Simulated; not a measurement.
# Simulated STM of C2H4 on Mg(0001), bridge site

Wanted: filled- and empty-state images of C2H4 on Mg(0001), bridge site.

Program: an electronic-structure code. Level of theory: plane-wave DFT, PBE-D3(BJ), built-in PAW, in the first sound run; inputs show where later runs differ. Results are calculated unless marked as measured.

## (1) Starting point

The cell holds 33 atoms: 27 Mg, 2 C and 4 H. Cell: a = 9.630 Å, b = 9.630 Å, c = 25.113 Å, α = 90.0°, β = 90.0°, γ = 60.0°. Vacuum lies along c.

## (2) Relaxation

The structure is relaxed first, because levels and dipoles at a surface follow the positions of the outer atoms.

input.yaml reads:

```yaml
crystal:
  lattice:
    - [9.63, 0.0, 0.0]
    - [4.815, 8.3398246384, 0.0]
    - [0.0, 0.0, 25.11304]
  atoms:
    - { symbol: Mg, position: [0.0, 0.0, 0.338469576] }
    - { symbol: Mg, position: [0.0, 0.33333333, 0.338469576] }
    - { symbol: Mg, position: [0.0, 0.66666667, 0.338469576] }
    - { symbol: Mg, position: [0.33333333, 0.0, 0.338469576] }
    - { symbol: Mg, position: [0.33333333, 0.33333333, 0.338469576] }
    - { symbol: Mg, position: [0.33333333, 0.66666667, 0.338469576] }
    - { symbol: Mg, position: [0.66666667, 0.0, 0.338469576] }
    - { symbol: Mg, position: [0.66666667, 0.33333333, 0.338469576] }
    - { symbol: Mg, position: [0.66666667, 0.66666667, 0.338469576] }
    - { symbol: Mg, position: [0.22222222, 0.22222222, 0.4422610723] }
    - { symbol: Mg, position: [0.22222222, 0.55555556, 0.4422610723] }
    - { symbol: Mg, position: [0.22222222, 0.88888889, 0.4422610723] }
    - { symbol: Mg, position: [0.55555556, 0.22222222, 0.4422610723] }
    - { symbol: Mg, position: [0.55555556, 0.55555556, 0.4422610723] }
    - { symbol: Mg, position: [0.55555556, 0.88888889, 0.4422610723] }
    - { symbol: Mg, position: [0.88888889, 0.22222222, 0.4422610723] }
    - { symbol: Mg, position: [0.88888889, 0.55555556, 0.4422610723] }
    - { symbol: Mg, position: [0.88888889, 0.88888889, 0.4422610723] }
    - { symbol: Mg, position: [0.0, 0.0, 0.5460525687] }
    - { symbol: Mg, position: [0.0, 0.33333333, 0.5460525687] }
    - { symbol: Mg, position: [0.0, 0.66666667, 0.5460525687] }
    - { symbol: Mg, position: [0.33333333, 0.0, 0.5460525687] }
    - { symbol: Mg, position: [0.33333333, 0.33333333, 0.5460525687] }
    - { symbol: Mg, position: [0.33333333, 0.66666667, 0.5460525687] }
    - { symbol: Mg, position: [0.66666667, 0.0, 0.5460525687] }
    - { symbol: Mg, position: [0.66666667, 0.33333333, 0.5460525687] }
    - { symbol: Mg, position: [0.66666667, 0.66666667, 0.5460525687] }
    - { symbol: C, position: [0.2359792316, 0.0, 0.661530424] }
    - { symbol: C, position: [0.0973541018, 0.0, 0.661530424] }
    - { symbol: H, position: [0.239864766, 0.1106536456, 0.661530424] }
    - { symbol: H, position: [0.3505184116, 0.8893463544, 0.661530424] }
    - { symbol: H, position: [0.9828149217, 0.1106536456, 0.661530424] }
    - { symbol: H, position: [0.0934685674, 0.8893463544, 0.661530424] }
kpoints:
  mp_grid: { grid: [4, 4, 1] }
hamiltonian:
  xc: pbe
  dispersion: d3bj
scf:
  occupations: { method: fermi_dirac, width: 0.1 }
  convergence: { dr2_threshold: 1.0e-08 }
efield:
  axis: 3
  dipole_correction: true
  ramp_position: 0.97
  ramp_width: 0.06
relax:
  f_tol: 0.015
  max_steps: 90
  constraints: [{ sites: [0, 1, 2, 3, 4, 5, 6, 7, 8] }]
output:
  write_potential: true
  write_density: true
  volumetric_format: npy
```

The run is started by

```console
$ dft run input.yaml --threads 4 --pin off --max-ram 12288MiB --backend cpu --events-out ev --progress --plain --runs-dir out
```

Numbers of over 12 decimals in the logs are rounded to 6 here.

Log:

```text
Engine: dft, aarch64-unknown-linux-gnu
Pseudopotentials: kind: paw
Pseudopotential: Mg, paw, valence charge 10, recommended cutoff 420 eV (normal), Mg.paw
Pseudopotential: C, paw, valence charge 4, recommended cutoff 420 eV (normal), C.paw
Pseudopotential: H, paw, valence charge 1, recommended cutoff 420 eV (normal), H.paw
Functional definition: PBE
  parameter kappa = 0.804
  parameter beta = 0.066725
  exchange = pbe_x(kappa = kappa, mu = beta*pi^2/3)
  correlation = pbe_c(beta = beta)
Crystal: 33 atoms, lattice volume = 2016.891 Å³
Basis set: ecut = 420 eV, 39329 PW (Γ), exchange–correlation on 144×144×360 points (8 copies of the dense FFT grid, shifted against one another)
Bands: 174, of which v1, the nominal top of the filled ones, is band 141 counted from 1 (140 counted from 0)
Symmetry: 2 space group operations
Space group: Cm (ITA 8), of the structure as read, at distance tolerance 1.3e-4 Å
k-points: 7 of 16 (time reversal used)
Non-local potential: Mg, projectors of the file, l = 0: 3, l = 1: 2, l = 2: 1
Non-local potential: C, projectors of the file, l = 0: 2, l = 1: 2, l = 2: 1
Non-local potential: H, projectors of the file, l = 0: 2, l = 1: 1
PAW form: soft (Blöchl's): semilocal exchange-correlation on the pseudo side does not see the compensation charge
PAW one-centre angular grid: Mg, 110 points (default); XC on 64 Gauss nodes
PAW one-centre angular grid: C, 110 points (default); XC on 64 Gauss nodes
PAW one-centre angular grid: H, 110 points (default); XC on 64 Gauss nodes
Initial density: superposition of atomic densities (neutral atoms: chi_scale 0, normalization atom), corrected by the library's trained network
Initial wavefunctions: pseudopotential atomic-orbital guess
Functional: x = pbe(κ = 0.804, μ = 0.219515), c = pbe(β = 0.066725)
SCF iter   1: F=—  HF=-52508.114423 eV  |F-HF|=—  |Δ(HF+E_count)|=         —  Δρ=1.10e-3  dr2=1.45e-1  ethr=1.77e-3  p=-0.048 e·Å  D=-4.28e-3 V/Å  ΔV_dip=0.11 eV  dr2_dipole=1.43e-2  V_vac-E_F(+/−)=3.93/3.82 eV  ⟨swp⟩=14.1  Hψ=7065  notcnv=0  defer=27
efield: sawtooth ramp at fractional position 0.9700 (set: `efield.ramp_position`, or a place that a band, a saddle search or an elastic batch's reference lends), width 0.0600; the density the first Hamiltonian is built on has a dipole p = -0.048 e·Å; the dipole correction subtracts the counter field D = -4.28e-3 V/Å, which shifts the + side's vacuum level by +0.11 eV against the − side's; the planar-averaged density in the ramp window peaks in size at 2.7e-5 e/Å³
preconditioner: auto → LDOS  [metal: Δε(μ)=0.076 eV  Ē_g=5.022 eV  σ=0.100 eV  W_gap=0.19  n_scr=236 (ndim 8)  ℏωp=6.5 eV  f_vac=0.589  D(μ)=14.20/eV (n_scr^D=50)  β→1.0]
SCF iter   2: F=—  HF=-52508.088873 eV  |F-HF|=—  |Δ(HF+E_count)|=   2.56e-2  Δρ=4.40e-4  dr2=1.75e-2  ethr=5.13e-5  p=0.123 e·Å  D=1.11e-2 V/Å  ΔV_dip=-0.28 eV  dr2_dipole=4.65e-3  V_vac-E_F(+/−)=3.51/3.79 eV  ⟨swp⟩=2.3  Hψ=1836  notcnv=0  defer=30
SCF iter   3: F=—  HF=-52508.087964 eV  |F-HF|=—  |Δ(HF+E_count)|=   9.09e-4  Δρ=1.32e-4  dr2=5.86e-4  ethr=6.21e-6  p=0.109 e·Å  D=9.75e-3 V/Å  ΔV_dip=-0.24 eV  dr2_dipole=1.64e-7  V_vac-E_F(+/−)=3.53/3.77 eV  ⟨swp⟩=2.0  Hψ=1609  notcnv=0  defer=30
SCF iter   4: F=—  HF=-52508.088079 eV  |F-HF|=—  |Δ(HF+E_count)|=   1.15e-4  Δρ=3.94e-5  dr2=5.13e-5  ethr=2.08e-7  p=0.110 e·Å  D=9.85e-3 V/Å  ΔV_dip=-0.25 eV  dr2_dipole=5.60e-6  V_vac-E_F(+/−)=3.52/3.77 eV  ⟨swp⟩=3.0  Hψ=1443  notcnv=0  defer=30
SCF iter   5: F=—  HF=-52508.088241 eV  |F-HF|=—  |Δ(HF+E_count)|=   1.62e-4  Δρ=9.37e-6  dr2=3.23e-6  ethr=1.82e-8  p=0.109 e·Å  D=9.82e-3 V/Å  ΔV_dip=-0.25 eV  dr2_dipole=4.89e-8  V_vac-E_F(+/−)=3.52/3.76 eV  ⟨swp⟩=3.0  Hψ=1504  notcnv=0  defer=30
SCF iter   6: F=—  HF=-52508.088115 eV  |F-HF|=—  |Δ(HF+E_count)|=   1.26e-4  Δρ=3.44e-6  dr2=3.51e-7  ethr=1.15e-9  p=0.110 e·Å  D=9.83e-3 V/Å  ΔV_dip=-0.25 eV  dr2_dipole=6.94e-10  V_vac-E_F(+/−)=3.52/3.76 eV  ⟨swp⟩=3.0  Hψ=1544  notcnv=0  defer=30
SCF iter   7: F=—  HF=-52508.088115 eV  |F-HF|=—  |Δ(HF+E_count)|=   1.24e-7  Δρ=6.32e-7  dr2=2.98e-8  ethr=1.25e-10  p=0.109 e·Å  D=9.82e-3 V/Å  ΔV_dip=-0.25 eV  dr2_dipole=2.80e-9  V_vac-E_F(+/−)=3.52/3.76 eV  ⟨swp⟩=3.0  Hψ=1453  notcnv=0  defer=30
SCF iter   8: F=-52508.088115 eV  HF=-52508.088115 eV  |F-HF|=3.13e-9  |Δ(HF+E_count)|=   1.60e-8  Δρ=1.66e-7  dr2=9.92e-10  ethr=3.55e-12  p=0.109 e·Å  D=9.82e-3 V/Å  ΔV_dip=-0.25 eV  dr2_dipole=2.14e-11  V_vac-E_F(+/−)=3.52/3.76 eV  ⟨swp⟩=9.0  Hψ=6099  notcnv=0
SCF 1 converged in 8 iterations: F = -52508.088115 eV  dr2 = 9.92e-10
  greatest PAW one-centre occupation: 1.000 electrons in one spin orbital (limit 2), on the Mg atom at site 17 (counted from 0), in its partial waves of l = 0
relax step   1: F+E_penalty+E_count = -52508.08811499 eV  Δ(F+E_penalty+E_count) = +0.000e0 eV  max|allowed force component| = 2.011e-1 eV/Å  Δτ_max = 0.0000 Å  (8 SCF iters, accepted)
Initial density: handed on by an earlier stage of this run
Initial wavefunctions: those handed on with the density
iter 1 solved again at ethr=4.66e-5 eV; its pass at ethr=3.10e-3 eV (dr2=1.32e-1 eV) is discarded
SCF iter   1: F=—  HF=-52508.150513 eV  |F-HF|=—  |Δ(HF+E_count)|=         —  Δρ=2.60e-3  dr2=1.07e-1  ethr=4.66e-5  p=0.109 e·Å  D=9.82e-3 V/Å  ΔV_dip=-0.25 eV  dr2_dipole=1.51e-3  V_vac-E_F(+/−)=3.53/3.78 eV  ⟨swp⟩=2.0  Hψ=4148  notcnv=0  defer=13
efield: sawtooth ramp at fractional position 0.9700 (set: `efield.ramp_position`, or a place that a band, a saddle search or an elastic batch's reference lends), width 0.0600; the density the first Hamiltonian is built on has a dipole p = 0.109 e·Å; the dipole correction subtracts the counter field D = 9.82e-3 V/Å, which shifts the + side's vacuum level by -0.25 eV against the − side's; the planar-averaged density in the ramp window peaks in size at 2.7e-7 e/Å³
preconditioner: auto → LDOS  [metal: Δε(μ)=0.093 eV  Ē_g=5.046 eV  σ=0.100 eV  W_gap=0.23  n_scr=236 (ndim 8)  ℏωp=6.5 eV  f_vac=0.591  D(μ)=14.11/eV (n_scr^D=50)  β→1.0]
SCF iter   2: F=—  HF=-52508.141813 eV  |F-HF|=—  |Δ(HF+E_count)|=   8.70e-3  Δρ=1.08e-3  dr2=3.74e-2  ethr=3.81e-5  p=0.073 e·Å  D=6.52e-3 V/Å  ΔV_dip=-0.16 eV  dr2_dipole=1.26e-4  V_vac-E_F(+/−)=3.60/3.77 eV  ⟨swp⟩=3.0  Hψ=1685  notcnv=0  defer=13
SCF iter   3: F=—  HF=-52508.127979 eV  |F-HF|=—  |Δ(HF+E_count)|=   1.38e-2  Δρ=1.76e-4  dr2=6.74e-4  ethr=1.33e-5  p=0.109 e·Å  D=9.81e-3 V/Å  ΔV_dip=-0.25 eV  dr2_dipole=3.36e-6  V_vac-E_F(+/−)=3.52/3.77 eV  ⟨swp⟩=3.0  Hψ=1531  notcnv=0  defer=13
[...]
SCF iter   5: F=—  HF=-52508.145563 eV  |F-HF|=—  |Δ(HF+E_count)|=   1.26e-4  Δρ=1.88e-6  dr2=1.22e-7  ethr=5.19e-10  p=0.075 e·Å  D=6.73e-3 V/Å  ΔV_dip=-0.17 eV  dr2_dipole=1.04e-8  V_vac-E_F(+/−)=3.60/3.77 eV  ⟨swp⟩=3.0  Hψ=1508  notcnv=0  defer=31
SCF iter   6: F=-52508.145563 eV  HF=-52508.145563 eV  |F-HF|=1.15e-8  |Δ(HF+E_count)|=   4.52e-8  Δρ=3.77e-7  dr2=6.33e-9  ethr=3.55e-12  p=0.075 e·Å  D=6.72e-3 V/Å  ΔV_dip=-0.17 eV  dr2_dipole=7.05e-10  V_vac-E_F(+/−)=3.60/3.77 eV  ⟨swp⟩=7.0  Hψ=6467  notcnv=0
SCF 8 converged in 6 iterations: F = -52508.145563 eV  dr2 = 6.33e-9
relax step   8: F+E_penalty+E_count = -52508.14556338 eV  Δ(F+E_penalty+E_count) = -7.449e-5 eV  max|allowed force component| = 3.504e-3 eV/Å  Δτ_max = 0.0174 Å  (6 SCF iters, accepted)
NSCF: frozen V_eff on 7 k-points
the band table was solved once a step of the walk had ended and its energy, with any forces and stress, was formed, with the checks that follow a solve (5810 applications of the Hamiltonian). They found nothing against the state; the energy, forces and stress were not computed again (output.eigenvalues in the input reference)
WARN: The output density's exchange-correlation potential varies sharply where the density is thin. Do not read a vacuum level from v_tot or v_xc, or from such a field of the output density. On a cell that repeats whose density bears no net charge and no dipole along the vacuum's axis use v_es (v_loc + v_h of the components); under efield.dipole_correction with no amplitude use v_es + v_field, which holds any externa [...]
SCF converged after 6 iterations
Free energy (F): -52508.145563 eV
Harris-Foulkes:  -52508.145563 eV  (|F-HF|=1.15e-8)
Internal energy: -52507.675131 eV  (E = F + TS)
E sigma→0 (E₀):  -52507.910347 eV
Entropy (-TS):   -0.470433 eV (-14.256 meV/atom)
Fermi energy:    -0.623584 eV
Dipole field:    D = 0.006711 V/Å  (p = 0.074801 e·Å, saw-weighted, corrected)
Work function:   Φ+ = 3.6035 eV   Φ− = 3.7721 eV
Levels:          The Fermi level and band energies are counted from a zero that moves with the ramp; work functions are not
--- Per-component energies (eV) ---
  E_band       = -11450.591117
  E_kinetic    = 2241.372249
  E_local      = -215910.441865  (includes V_loc(G=0)·N_el)
  E_nonlocal   = 2648.306691
  E_hartree    = 100746.869069
  E_xc         = -886.034302
  E_vxc        = -1137.135131  (∫ρ·V_xc dr)
  E_paw        = -8103.254467  (= ΣΔE_a)
  E_vpaw       = -788.781058  (= ΣTr[D̂ρ^β])
  E_aug_tail   = -0.005555  (compensation charges beyond the density's cutoff)
  E_efield     = 0.000251  (sawtooth field / dipole correction)
  E_vefield    = 2.337220  (∫n·V_field dr)
  E_ewald      = 66761.225907
  E_disp       = -5.713108  (pairwise vdW)
  E_smearing   = -0.470433  (= −TS)
  E_closure    = 0.000000  (closes the sum)
  Σ components = -52508.145563   (vs F -52508.145563, Δ=0.00e0)
--- Forces (eV/Å), atoms counted from 1 ---
  atom   1  Mg     0.00374255    -0.00281285     0.01692584
  atom   2  Mg     0.00000000     0.01548819     0.00100721
  atom   3  Mg    -0.01839142    -0.00469734    -0.00954852
  atom   4  Mg    -0.00374255    -0.00281285     0.01692584
  atom   5  Mg     0.02500236     0.00323857    -0.00758344
  atom   6  Mg     0.00000000    -0.01440924     0.00339723
  atom   7  Mg     0.00000000     0.00345143    -0.00553101
  atom   8  Mg    -0.02500236     0.00323857    -0.00758344
  atom   9  Mg     0.01839142    -0.00469734    -0.00954852
  atom  10  Mg     0.00002629    -0.00027286     0.00024492
  atom  11  Mg    -0.00017209    -0.00001598    -0.00009776
  atom  12  Mg     0.00000000     0.00016781     0.00082895
  atom  13  Mg     0.00000000     0.00018848     0.00004325
  atom  14  Mg     0.00017209    -0.00001598    -0.00009776
  atom  15  Mg    -0.00014723     0.00005097     0.00001103
  atom  16  Mg    -0.00002629    -0.00027286     0.00024492
  atom  17  Mg     0.00000000     0.00023777    -0.00007374
  atom  18  Mg     0.00014723     0.00005097     0.00001103
  atom  19  Mg    -0.00021512    -0.00016890     0.00056212
  atom  20  Mg     0.00000000     0.00078733    -0.00072580
  atom  21  Mg     0.00007395     0.00007604     0.00016750
  atom  22  Mg     0.00021512    -0.00016890     0.00056212
  atom  23  Mg    -0.00006177     0.00001350     0.00019547
  atom  24  Mg     0.00000000    -0.00040224    -0.00046855
  atom  25  Mg     0.00000000     0.00010104     0.00003217
  atom  26  Mg     0.00006177     0.00001350     0.00019547
  atom  27  Mg    -0.00007395     0.00007604     0.00016750
  atom  28  C      0.00350413     0.00016118    -0.00023552
  atom  29  C     -0.00350413     0.00016118    -0.00023552
  atom  30  H      0.00268404     0.00171808    -0.00027273
  atom  31  H      0.00301518    -0.00010405     0.00033606
  atom  32  H     -0.00268404     0.00171808    -0.00027273
  atom  33  H     -0.00301518    -0.00010405     0.00033606
  max |Σ_I F_I| component: 8.03e-5 eV/Å
--- Band table (eV; the first three rows and the last of 7) ---
  k-point 0: bands = [... 137 lower, -0.8712, -0.8032, -0.8005, -0.6725, -0.6649, 0.0527, 0.0628, 0.3646, ... 29 higher]
  k-point 1: bands = [... 137 lower, -0.9356, -0.9086, -0.8358, -0.6762, -0.6715, -0.2459, -0.0712, 0.1572, ... 29 higher]
  k-point 2: bands = [... 137 lower, -0.9155, -0.8207, -0.6730, -0.4770, -0.4734, -0.4691, -0.4558, 0.0291, ... 29 higher]
  k-point 6: bands = [... 137 lower, -1.1609, -1.1472, -0.9992, -0.9195, -0.5345, -0.4551, -0.2928, -0.2477, ... 29 higher]
--- Relaxed structure (8 steps of the walk, 8 accepted, 0 SCFs on fresh bases) ---
  F+E_penalty+E_count = -52508.14556338 eV   max|allowed force component| = 3.504e-3 eV/Å
  atoms:
    - { symbol: Mg, position: [1.6666666775644997e-9, 0.0, 0.338469576] }
    - { symbol: Mg, position: [1.666666665789407e-9, 0.33333333, 0.338469576] }
    - { symbol: Mg, position: [-3.333333387089965e-9, 0.66666667, 0.338469576] }
    - { symbol: Mg, position: [0.333333, 0.0, 0.338469576] }
    - { symbol: Mg, position: [0.333333, 0.33333333, 0.338469576] }
    - { symbol: Mg, position: [0.333333, 0.66666667, 0.338469576] }
    - { symbol: Mg, position: [0.666667, 0.0, 0.338469576] }
    - { symbol: Mg, position: [0.666667, 0.33333333, 0.338469576] }
    - { symbol: Mg, position: [0.666667, 0.66666667, 0.338469576] }
    - { symbol: Mg, position: [0.222540, 0.222268, 0.440817] }
    - { symbol: Mg, position: [0.222145, 0.554831, 0.440848] }
    - { symbol: Mg, position: [0.222209, 0.888915, 0.441365] }
    - { symbol: Mg, position: [0.555619, 0.222096, 0.441194] }
    - { symbol: Mg, position: [0.556357, 0.554831, 0.440848] }
    - { symbol: Mg, position: [0.556258, 0.888641, 0.440782] }
    - { symbol: Mg, position: [0.888525, 0.222268, 0.440817] }
    - { symbol: Mg, position: [0.888522, 0.556290, 0.440867] }
    - { symbol: Mg, position: [0.888435, 0.888641, 0.440782] }
    - { symbol: Mg, position: [-0.000661191, -0.000117852, 0.543225] }
    - { symbol: Mg, position: [-0.00080798, 0.334949, 0.542585] }
    - { symbol: Mg, position: [0.000238872, 0.666752, 0.543576] }
    - { symbol: Mg, position: [0.334112, -0.000117852, 0.543225] }
    - { symbol: Mg, position: [0.333187, 0.333080, 0.543709] }
    - { symbol: Mg, position: [0.334143, 0.665048, 0.542656] }
    - { symbol: Mg, position: [0.666747, -0.000160287, 0.543790] }
    - { symbol: Mg, position: [0.667067, 0.333080, 0.543709] }
    - { symbol: Mg, position: [0.666343, 0.666752, 0.543576] }
    - { symbol: C, position: [0.231921, 0.00831669, 0.674049] }
    - { symbol: C, position: [0.093095, 0.00831669, 0.674049] }
    - { symbol: H, position: [0.236055, 0.119372, 0.676006] }
    - { symbol: H, position: [0.347057, 0.897058, 0.672288] }
    - { symbol: H, position: [0.977906, 0.119372, 0.676006] }
    - { symbol: H, position: [0.089218, 0.897058, 0.672288] }
```

The job ended after 5.9 min (4 threads of Arm Neoverse V2, shared host; peak memory 6.6 GiB; 23 min of CPU time).

Step by step:

| step | energy less that of the first step (eV) | largest force component (eV/Å) |
| --- | --- | --- |
| 1 | 0.0000 | 0.2011 |
| 2 | -0.0398 | 0.0677 |
| 3 | -0.0453 | 0.1795 |
| 4 | -0.0538 | 0.0690 |
| 5 | -0.0556 | 0.0528 |
| 6 | -0.0569 | 0.0158 |
| 7 | -0.0574 | 0.0112 |
| 8 | -0.0574 | 0.0035 |

Forces are held to the 2 operations that the run works with; a distortion that breaks them can't arise in this run.

The atoms that moved most (Å):

| atom | dx | dy | dz | length |
| --- | --- | --- | --- | --- |
| H32 | -0.005 | 0.073 | 0.364 | 0.371 |
| H30 | 0.005 | 0.073 | 0.364 | 0.371 |
| C28 | 0.001 | 0.069 | 0.314 | 0.322 |
| C29 | -0.001 | 0.069 | 0.314 | 0.322 |
| H31 | 0.004 | 0.064 | 0.270 | 0.278 |
| H33 | -0.004 | 0.064 | 0.270 | 0.278 |
| Mg20 | 0.000 | 0.013 | -0.087 | 0.088 |
| Mg24 | 0.000 | -0.013 | -0.085 | 0.086 |

Numbers from this step:

```
energy at zero smearing        : -52507.9103 eV
work function, upper face      : 3.604 eV
work function, lower face      : 3.772 eV
dipole along the normal        : 0.07480 e·Å
step between the vacuum levels : -0.1685 eV
```

The relaxation took 8 steps and lowered the energy by 0.057 eV; the largest force on the free atoms ends at 0.0035 eV/Å.

The work function of the upper face is 3.60 eV.

(Part 1 of 3 ends here.)

[Logs are printed without paths, hosts, clocks, repeated set-up lines and the standing remarks that a program may print on its own settings, such as how far it seeks lower states.]

[Hosts, paths, dates, database ids (printed as entryN), source tags and the programs' standing remarks are cut or masked in the printed files.]
